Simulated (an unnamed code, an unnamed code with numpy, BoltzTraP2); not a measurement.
# LiTlCl2 (invented, CuAu-ordered zincblende type): band edges, effective masses and transport, part 2 of 2

Aim: where do the bands of LiTlCl2 (invented, CuAu-ordered zincblende type) have their extrema, how heavy are electrons and holes, and what Seebeck coefficient follows?

unnamed code; DFT PBEsol, scalar-relativistic, plane waves, PAW.

So far, gap on the ground-state mesh (eV): step 2 (a first look on a coarse mesh) 2.11; step 3 (rough relaxation) 3.03; step 4 (relaxation) 2.88; step 5 (tighter thresholds) 2.88; step 6 (bands over the whole zone) 2.88. The relaxed cell has a = 4.147, c = 6.799 Å (conventional setting).

## Step 7: Curvature at the band edges

The curvature is taken from levels at small steps around each extremum, in 13 directions and at two step lengths.

Contents of input.yaml:

```yaml
crystal:
  lattice:
    - [4.1474957729, 0.0, 0.0]
    - [0.0, 4.1474957729, 0.0]
    - [0.0, 0.0, 6.798903344]
  atoms:
    - { symbol: Li, position: [0.0, 0.0, 0.0] }
    - { symbol: Tl, position: [0.5, 0.5, 0.5] }
    - { symbol: Cl, position: [0.0, 0.5, 0.1797636241] }
    - { symbol: Cl, position: [0.5, 0.0, 0.8202363759] }
kpoints:
  mp_grid: { grid: [6, 6, 4] }
hamiltonian:
  xc: pbesol
scf:
  occupations: { method: gaussian, width: 0.01 }
  n_extra_bands: 10
output:
  eigenvalues: true
  eigenstates:
    kpoints:
      - [0.0, -0.5, -0.5]
      - [0.005280756, -0.5, -0.5]
      - [0.0, -0.494719244, -0.5]
      - [0.0, -0.5, -0.491343367]
      - [0.003734058, -0.496265942, -0.5]
      - [0.003734058, -0.503734058, -0.5]
      - [0.003734058, -0.5, -0.493878836]
      - [0.003734058, -0.5, -0.506121164]
      [... 204 more points cut here ...]
checkpoint:
  read: start.run
  write: ck
  compress: false
  write_wavefunctions: false
  write_every: 100000
```

On the command line:

```
$ dft run input.yaml --threads 2 --pin off --max-ram 5120MiB --backend cpu --events-out ev --progress --plain --runs-dir out
```

Elapsed: 10 s, on 2 threads of Intel Xeon 6975P-C (Granite Rapids), shared host; peak memory 0.57 GiB; 20 s of CPU time.

Numbers from this step:

```yaml
gap: 2.878 eV
least_direct_gap_at_the_extrema: 3.051 eV
```

Principal masses from central differences at 0.008 and 0.03 1/Å; none where several bands meet, where no mass tensor could be fitted or where the gap at the point is too small for a parabola. Band extrema:

```tsv
band	point	k1	k2	k3	valleys in the zone	degeneracy	E - E_VBM (eV)	direct gap there (eV)	m1 (m_e)	m2 (m_e)	m3 (m_e)	DOS mass of one valley (m_e)	conductivity mass (m_e)	non-parabolicity (1/eV)
conduction	R	0	-0.5	-0.5	2	1	2.878	3.836	0.486	1.33	3.25	1.28	0.962	-
conduction	Z	0	0	-0.5	1	1	3.63	3.806	0.405	0.458	0.458	0.44	0.439	-
valence	A	-0.5	-0.5	-0.5	1	1	0	3.664	0.594	1.46	1.46	1.08	0.983	-
valence	X	0	-0.5	0	2	1	-0.0758	3.051	0.518	1.98	2.91	1.44	1.08	-
```

Cartesian directions of the cell. Directional masses, by row:

```tsv
band	point	branch from the edge	offset from the edge (eV)	m along 100 (m_e)	m along 010 (m_e)	m along 001 (m_e)	m along 110 (m_e)	m along 101 (m_e)	m along 011 (m_e)	m along 111 (m_e)
conduction	R	1	0	1.33	0.486	3.24	0.712	1.89	0.845	0.963
conduction	Z	1	0	0.458	0.458	0.405	0.458	0.43	0.43	0.439
valence	A	1	0	1.46	1.46	0.593	1.46	0.845	0.845	0.984
valence	X	1	0	2.89	1.98	0.517	2.36	0.88	0.821	1.08
```

Band alignment, in eV, zero at the valence-band maximum:

```tsv
	energy (eV)
conduction R	2.88
conduction Z	3.63
valence A	0.00
valence X	-0.08
```

The refined gap is 2.878 eV, within a few meV of the value on the ground-state mesh. Spin–orbit coupling is left out, and with these heavy atoms it can move the edges and change the masses.

## Step 8: Transport from the interpolated bands

Boltzmann transport with one relaxation time: doping only moves the chemical potential, and τ drops out of the Seebeck and Hall coefficients.

This step: DFT PBEsol, scalar-relativistic, plane waves, PAW (unnamed code with numpy post-processing).

Numbers from this step:

- hole density-of-states mass at 300 K: 1.27 m_e, all valleys
- electron density-of-states mass at 300 K: 2.48 m_e, all valleys; rough where light
- gap used: 2.878 eV

Rigid bands, constant relaxation time; rows that the mesh does not resolve are left out; y agrees with x. Transport, by row, the first 40 of 48 rows:

```tsv
T (K)	doping (cm^-3, + holes)	mu - E_VBM (eV)	S x (uV/K)	S z (uV/K)	sigma/tau x (1/(Ω m s))	sigma/tau z (1/(Ω m s))	kappa_e/tau x (W/(m K s))	kappa_e/tau z (W/(m K s))	S² sigma/tau x (W/(m K² s))	S² sigma/tau z (W/(m K² s))	R_H, B along z (cm³/C)	Lorenz number (1e-8 V²/K²)	conductivity mass (m_e)	minority/majority carriers	mean S with tau ~ 1/DOS (uV/K)
300	-1.00e21	2.988	-101.5	-142.4	3.11e19	1.86e18	1.94e14	2.29e13	3.20e11	3.77e10	-0.00384	2.14	1.32	2.30e-52	-70.9
300	-3.00e20	2.926	-169.2	-117.8	1.01e19	8.58e17	6.49e13	7.31e12	2.88e11	1.19e10	-0.0143	2.18	1.21	8.30e-51	-94.7
300	-1.00e20	2.886	-244.5	-185.3	3.47e18	3.79e17	2.24e13	2.30e12	2.07e11	1.30e10	-0.0448	2.14	1.16	1.20e-49	-163.9
300	-3.00e19	2.849	-339.9	-281.1	1.05e18	1.27e17	6.73e12	6.73e11	1.21e11	1.00e10	-0.152	2.11	1.14	1.60e-48	-258.3
300	-1.00e19	2.819	-432	-373.6	3.52e17	4.36e16	2.24e12	2.23e11	6.56e10	6.09e9	-0.457	2.1	1.13	1.50e-47	-350.2
300	-3.00e18	2.788	-534.9	-476.6	1.06e17	1.32e16	6.73e11	6.67e10	3.02e10	3.01e9	-1.53	2.1	1.13	1.80e-46	-453
300	-1.00e18	2.759	-629.3	-571	3.52e16	4.43e15	2.24e11	2.22e10	1.39e10	1.44e9	-4.58	2.1	1.13	1.60e-45	-547.3
300	-1.00e17	2.7	-827.6	-769.4	3.52e15	4.44e14	2.24e10	2.22e9	2.41e9	2.63e8	-45.8	2.1	1.13	1.60e-43	-745.6
300	1.00e17	0.152	743.8	759.1	1.63e15	4.28e15	1.16e10	3.40e10	9.00e8	2.46e9	63.6	2.53	1.12	1.60e-43	652.4
300	1.00e18	0.0923	545.8	561.1	1.62e16	4.27e16	1.16e11	3.40e11	4.84e9	1.35e10	6.36	2.53	1.12	1.60e-45	454.3
300	3.00e18	0.0635	452.1	467.5	4.87e16	1.28e17	3.48e11	1.02e12	9.94e9	2.80e10	2.12	2.54	1.12	1.70e-46	360.3
300	1.00e19	0.0309	351.5	367.2	1.61e17	4.26e17	1.16e12	3.39e12	1.99e10	5.74e10	0.636	2.54	1.13	1.50e-47	259
300	3.00e19	-0.0012	265.6	281.9	4.74e17	1.27e18	3.45e12	1.01e13	3.34e10	1.01e11	0.212	2.56	1.14	1.40e-48	170.8
300	1.00e20	-0.0429	187.1	204	1.49e18	4.15e18	1.09e13	3.19e13	5.21e10	1.73e11	0.0636	2.51	1.19	8.50e-50	87.2
300	3.00e20	-0.0903	134.3	147.1	3.99e18	1.20e19	2.82e13	8.35e13	7.20e10	2.60e11	0.0209	2.33	1.27	4.50e-51	42.8
300	1.00e21	-0.1587	87.8	90.8	1.10e19	3.58e19	7.68e13	2.36e14	8.44e10	2.96e11	0.0057	2.25	1.46	9.70e-53	18.8
600	-1.00e21	2.967	-158.3	-224.1	3.02e19	3.12e18	3.17e14	4.49e13	7.57e11	1.57e11	-0.00359	1.78	1.33	2.20e-26	-135.5
600	-3.00e20	2.881	-251.1	-291	9.39e18	9.02e17	9.78e13	1.64e13	5.92e11	7.64e10	-0.0129	1.8	1.29	3.90e-25	-200.9
600	-1.00e20	2.816	-341.1	-367.4	3.17e18	3.11e17	3.31e13	5.81e12	3.69e11	4.19e10	-0.0397	1.8	1.27	4.10e-24	-281.5
600	-3.00e19	2.751	-443	-464.1	9.57e17	9.48e16	1.00e13	1.78e12	1.88e11	2.04e10	-0.134	1.81	1.26	4.80e-23	-380
600	-1.00e19	2.693	-537.1	-556.6	3.20e17	3.18e16	3.34e12	5.95e11	9.22e10	9.85e9	-0.402	1.81	1.26	4.30e-22	-473.2
600	-3.00e18	2.631	-640.6	-659.6	9.59e16	9.56e15	1.00e12	1.79e11	3.94e10	4.16e9	-1.34	1.81	1.26	4.90e-21	-576.4
600	-1.00e18	2.574	-735.2	-754.1	3.20e16	3.19e15	3.35e11	5.97e10	1.73e10	1.81e9	-4.02	1.81	1.26	4.40e-20	-670.9
600	-1.00e17	2.455	-933.6	-952.4	3.20e15	3.19e14	3.35e10	5.97e9	2.79e9	2.89e8	-40.2	1.81	1.26	4.40e-18	-869.3
600	1.00e17	0.3884	900.7	908.8	1.17e15	3.45e15	1.48e10	3.94e10	9.46e8	2.85e9	61.7	1.99	1.46	4.40e-18	778.5
600	1.00e18	0.2693	702.4	710.5	1.17e16	3.45e16	1.48e11	3.94e11	5.75e9	1.74e10	6.17	1.99	1.46	4.40e-20	580.2
600	3.00e18	0.2124	607.9	616	3.50e16	1.04e17	4.44e11	1.18e12	1.29e10	3.93e10	2.06	1.99	1.46	4.90e-21	485.7
600	1.00e19	0.1498	504.9	512.8	1.16e17	3.44e17	1.47e12	3.91e12	2.96e10	9.06e10	0.616	1.98	1.47	4.30e-22	382.8
600	3.00e19	0.0919	412.3	419.8	3.46e17	1.03e18	4.36e12	1.16e13	5.88e10	1.81e11	0.204	1.97	1.47	4.70e-23	290.4
600	1.00e20	0.0262	315	321.1	1.12e18	3.37e18	1.40e13	3.71e13	1.11e11	3.48e11	0.0603	1.93	1.5	4.00e-24	194.2
600	3.00e20	-0.0389	234.6	237.2	3.17e18	9.71e18	3.83e13	1.02e14	1.74e11	5.46e11	0.0192	1.85	1.58	3.80e-25	118.1
600	1.00e21	-0.1219	159.4	154.1	9.17e18	2.87e19	1.05e14	2.77e14	2.33e11	6.83e11	0.00476	1.72	1.8	2.30e-26	57.2
900	-1.00e21	2.936	-192.4	-246.6	2.94e19	3.96e18	4.17e14	5.79e13	1.09e12	2.41e11	-0.00338	1.58	1.35	1.90e-17	-181.7
900	-3.00e20	2.82	-292.2	-345.1	9.00e18	1.11e18	1.24e14	1.87e13	7.68e11	1.32e11	-0.0119	1.56	1.33	2.80e-16	-266.1
900	-1.00e20	2.729	-385.3	-436	3.02e18	3.64e17	4.15e13	6.48e12	4.49e11	6.92e10	-0.0362	1.55	1.32	2.70e-15	-353.6
900	-3.00e19	2.633	-488.5	-538.1	9.09e17	1.09e17	1.25e13	1.97e12	2.17e11	3.15e10	-0.121	1.55	1.32	3.10e-14	-454.7
900	-1.00e19	2.547	-583	-632.3	3.03e17	3.63e16	4.16e12	6.60e11	1.03e11	1.45e10	-0.365	1.55	1.32	2.80e-13	-548.6
900	-3.00e18	2.454	-686.7	-735.8	9.10e16	1.09e16	1.25e12	1.98e11	4.29e10	5.89e9	-1.22	1.55	1.31	3.20e-12	-652
900	-1.00e18	2.368	-781.3	-830.5	3.03e16	3.63e15	4.16e11	6.61e10	1.85e10	2.50e9	-3.65	1.55	1.31	2.90e-11	-746.6
900	-1.00e17	2.19	-979.7	-1029	3.03e15	3.63e14	4.16e10	6.61e9	2.91e9	3.84e8	-36.5	1.55	1.31	2.90e-9	-945
```

Mean of the diagonal. Seebeck coefficient against p-type doping:

```tsv
p-type doping (cm^-3)	300 K (μV/K)	600 K (μV/K)	900 K (μV/K)
1.0e17	749	903	975
1.0e18	551	705	776
3.0e18	457	611	682
1.0e19	357	508	578
3.0e19	271	415	484
1.0e20	193	317	382
3.0e20	139	235	292
1.0e21	88.8	158	199
```

The density of states has structure finer than the step of the table below, so its rows give means over 0.2 eV, whole bins alone (the curve runs from -1.5 to 4.36 eV). Peaks (eV: height): -1.30: 8.79, -0.32: 9.09, 3.08: 2.43.

Table of density of states by energy, zero at the valence-band maximum; means over each step:

energy (eV), density of states (states/eV/cell) and a bar:
```
     -1.4       5.06 #############################
     -1.2       2.21 #############
     -1.0       0.03 
     -0.8       0.29 ##
     -0.6       1.14 ######
     -0.4       5.29 ##############################
     -0.2       3.11 ##################
      0.0       0.15 #
      0.2       0.00 
      0.4       0.00 
      0.6       0.00 
      0.8       0.00 
      1.0       0.00 
      1.2       0.00 
      1.4       0.00 
      1.6       0.00 
      1.8       0.00 
      2.0       0.00 
      2.2       0.00 
      2.4       0.00 
      2.6       0.00 
      2.8       0.03 
      3.0       1.76 ##########
      3.2       2.12 ############
      3.4       1.84 ##########
      3.6       1.64 #########
      3.8       1.41 ########
      4.0       1.44 ########
      4.2       1.84 ##########
```

Settings: bands on 14×14×10 points, 1385 star functions (5 a point), sums on 88×88×50; no shift of the gap.

The thermal density-of-states mass of electrons, 2.5 mₑ, differs from 2.0 mₑ from the curvature and the valley count: higher valleys or non-parabolic bands add states within kT.

## Step 9: The same bands in BoltzTraP2

BoltzTraP2 reads the same dense bands, as an independent check.

This step: DFT PBEsol, scalar-relativistic, plane waves, PAW; rigid bands, constant relaxation time (BoltzTraP2 26.3.1).

On the command line:

```
$ btp2 -vv -n 2 interpolate -m 5 -e -0.12 -E 0.12 boltztrap.boltztrap
$ btp2 -vv -n 2 integrate interpolation.bt2 300:1000:300
```

Wall time 3.1 s (2 threads); peak memory 0.61 GiB; 3.3 s of CPU time.

Resolved: 1.6 or more steps of the interpolation mesh to the thermal or Fermi wavevector, and some 400 points in the thermal shell; interpolated between the rows of .condtens and .halltens to the stated doping; y agrees with x. Transport, by row:

```tsv
T (K)	doping (cm^-3, + holes)	mu - E_VBM (eV)	S x (uV/K)	S z (uV/K)	sigma/tau x (1/(Ω m s))	sigma/tau z (1/(Ω m s))	kappa_e/tau x (W/(m K s))	kappa_e/tau z (W/(m K s))	R_H xyz, B along z (cm³/C)	resolved by the mesh
300	-1.00e21	2.988	-101.1	-142.3	3.07e19	1.84e18	1.99e14	2.29e13	-0.00388	yes
300	-3.00e20	2.926	-169	-116.7	9.96e18	8.54e17	6.48e13	7.21e12	-0.0144	no
300	-1.00e20	2.885	-241.9	-185.5	3.44e18	3.75e17	2.27e13	2.24e12	-0.045	yes
300	-3.00e19	2.849	-336.6	-281.6	1.05e18	1.25e17	6.83e12	6.59e11	-0.152	yes
300	-1.00e19	2.818	-428.4	-373.9	3.50e17	4.29e16	2.28e12	2.18e11	-0.46	yes
300	-1.00e18	2.758	-625.5	-571.2	3.51e16	4.35e15	2.27e11	2.17e10	-4.61	yes
300	1.00e18	0.0927	545.3	558.3	1.61e16	4.36e16	1.17e11	3.49e11	6.42	yes
300	1.00e19	0.0313	351.8	364.7	1.59e17	4.34e17	1.16e12	3.48e12	0.643	yes
300	3.00e19	-0.001	266.7	280.2	4.69e17	1.29e18	3.42e12	1.03e13	0.214	yes
300	1.00e20	-0.0427	187.8	203.4	1.48e18	4.20e18	1.08e13	3.24e13	0.0639	no
300	3.00e20	-0.0901	134.7	147.6	3.97e18	1.21e19	2.81e13	8.35e13	0.021	yes
300	1.00e21	-0.1584	88.2	89.8	1.09e19	3.59e19	7.67e13	2.37e14	0.00571	yes
600	-1.00e21	2.967	-158.7	-224.4	3.02e19	3.11e18	3.17e14	4.49e13	-0.00359	yes
600	-3.00e20	2.88	-251.1	-290.8	9.35e18	8.97e17	9.83e13	1.64e13	-0.0129	yes
600	-1.00e20	2.816	-340.8	-367	3.16e18	3.08e17	3.34e13	5.81e12	-0.0398	yes
600	-3.00e19	2.751	-442.5	-463.6	9.53e17	9.42e16	1.01e13	1.78e12	-0.134	yes
600	-1.00e19	2.693	-536.5	-556.1	3.18e17	3.16e16	3.37e12	5.95e11	-0.403	yes
600	-1.00e18	2.574	-734.6	-753.5	3.18e16	3.17e15	3.36e11	5.94e10	-4.03	yes
600	1.00e18	0.2697	702.7	709.2	1.16e16	3.48e16	1.47e11	3.97e11	6.19	yes
600	1.00e19	0.1501	505.3	511.6	1.16e17	3.48e17	1.47e12	3.95e12	0.617	yes
600	3.00e19	0.0922	412.7	418.6	3.44e17	1.04e18	4.35e12	1.17e13	0.205	yes
600	1.00e20	0.0265	315.5	320.1	1.12e18	3.40e18	1.39e13	3.74e13	0.0604	yes
600	3.00e20	-0.0386	234.9	236.3	3.16e18	9.77e18	3.82e13	1.02e14	0.0192	yes
600	1.00e21	-0.1217	159.6	153.3	9.15e18	2.88e19	1.04e14	2.79e14	0.00475	yes
900	-1.00e21	2.936	-192.5	-246.9	2.93e19	3.95e18	4.17e14	5.78e13	-0.00338	yes
900	-3.00e20	2.82	-292.2	-345.3	8.98e18	1.10e18	1.25e14	1.87e13	-0.0119	yes
900	-1.00e20	2.728	-385.3	-436.1	3.02e18	3.63e17	4.16e13	6.48e12	-0.0362	yes
900	-3.00e19	2.633	-488.4	-538.2	9.07e17	1.08e17	1.25e13	1.97e12	-0.122	yes
900	-1.00e19	2.547	-582.9	-632.4	3.03e17	3.61e16	4.17e12	6.60e11	-0.365	yes
900	-1.00e18	2.368	-781.2	-830.5	3.03e16	3.61e15	4.14e11	6.60e10	-3.66	yes
900	1.00e18	0.4856	778.1	772.2	8.73e15	2.62e16	1.18e11	2.92e11	4.8	yes
900	1.00e19	0.3068	580	574	8.72e16	2.62e17	1.18e12	2.91e12	0.478	yes
900	3.00e19	0.2211	485.9	479.8	2.60e17	7.82e17	3.50e12	8.67e12	0.158	yes
900	1.00e20	0.126	384.1	377.4	8.58e17	2.58e18	1.14e13	2.83e13	0.0462	yes
900	3.00e20	0.0362	294.3	286.2	2.49e18	7.50e18	3.25e13	8.05e13	0.0142	yes
900	1.00e21	-0.071	202.4	190.7	7.58e18	2.27e19	9.39e13	2.33e14	0.00309	yes
```

Where its mesh resolves the carriers it lies within 3 µV/K of the own sums, in the mean over directions.

## Step 10: Results

- gap: 2.878 eV, indirect
- valence-band maximum: A
- conduction-band minimum: R
- electron masses (mₑ): 0.486, 1.33, 3.25
- electron valleys: 2
- hole masses (mₑ): 0.594, 1.46, 1.46
- Seebeck coefficient at 300 K, n-type 1e19 cm⁻³ (x, y, z): -432, -432, -374 µV/K
- Seebeck coefficient at 300 K, p-type 1e19 cm⁻³ (x, y, z): 352, 352, 367 µV/K

**Reading.** LiTlCl2 (invented, CuAu-ordered zincblende type) has an indirect gap of 2.88 eV at this level, from A to R, with conductivity masses of 0.96 mₑ (from the curvature) for electrons and 0.98 mₑ for holes. The conduction valley is strongly anisotropic: its heaviest mass is 6.7 times its lightest. At 1e20 cm⁻³ and 300 K the power factor over τ is larger for electrons, by a factor of 1.5; equal relaxation times are assumed, which favours heavy bands. BoltzTraP2 and the finer own interpolation differ by 0 µV/K in the median over 34 shared points, 2 at most. Between 1e17 and 1e18 cm⁻³ the Seebeck coefficient of holes falls by 198 µV/K, the (k/e) ln 10 = 198 µV/K a decade of a non-degenerate gas. At 300 K and 1e18 cm⁻³ the holes give a Lorenz number of 2.53e-8 V²/K², against 1.86e-8 for one parabolic band: non-parabolic or further bands raise it, and so does an edge that the interpolation resolves poorly, so the value is rough. Semilocal functionals usually give gaps that are too small, and light masses that are too light along with them. Spin–orbit coupling is left out, which can shift and split bands of the heavier elements. The structure was built on a prototype and is not known to exist; its stability against other structures was not tested.

[Launcher and loader lines and one remark on files are left out of these logs.]

[Logs are printed without paths, hosts, clocks, repeated set-up lines and the standing remarks that a program may print on its own settings, such as how far it seeks lower states.]

[Hosts, paths, dates, database ids (printed as entryN), source tags and the programs' standing remarks are cut or masked in the printed files.]
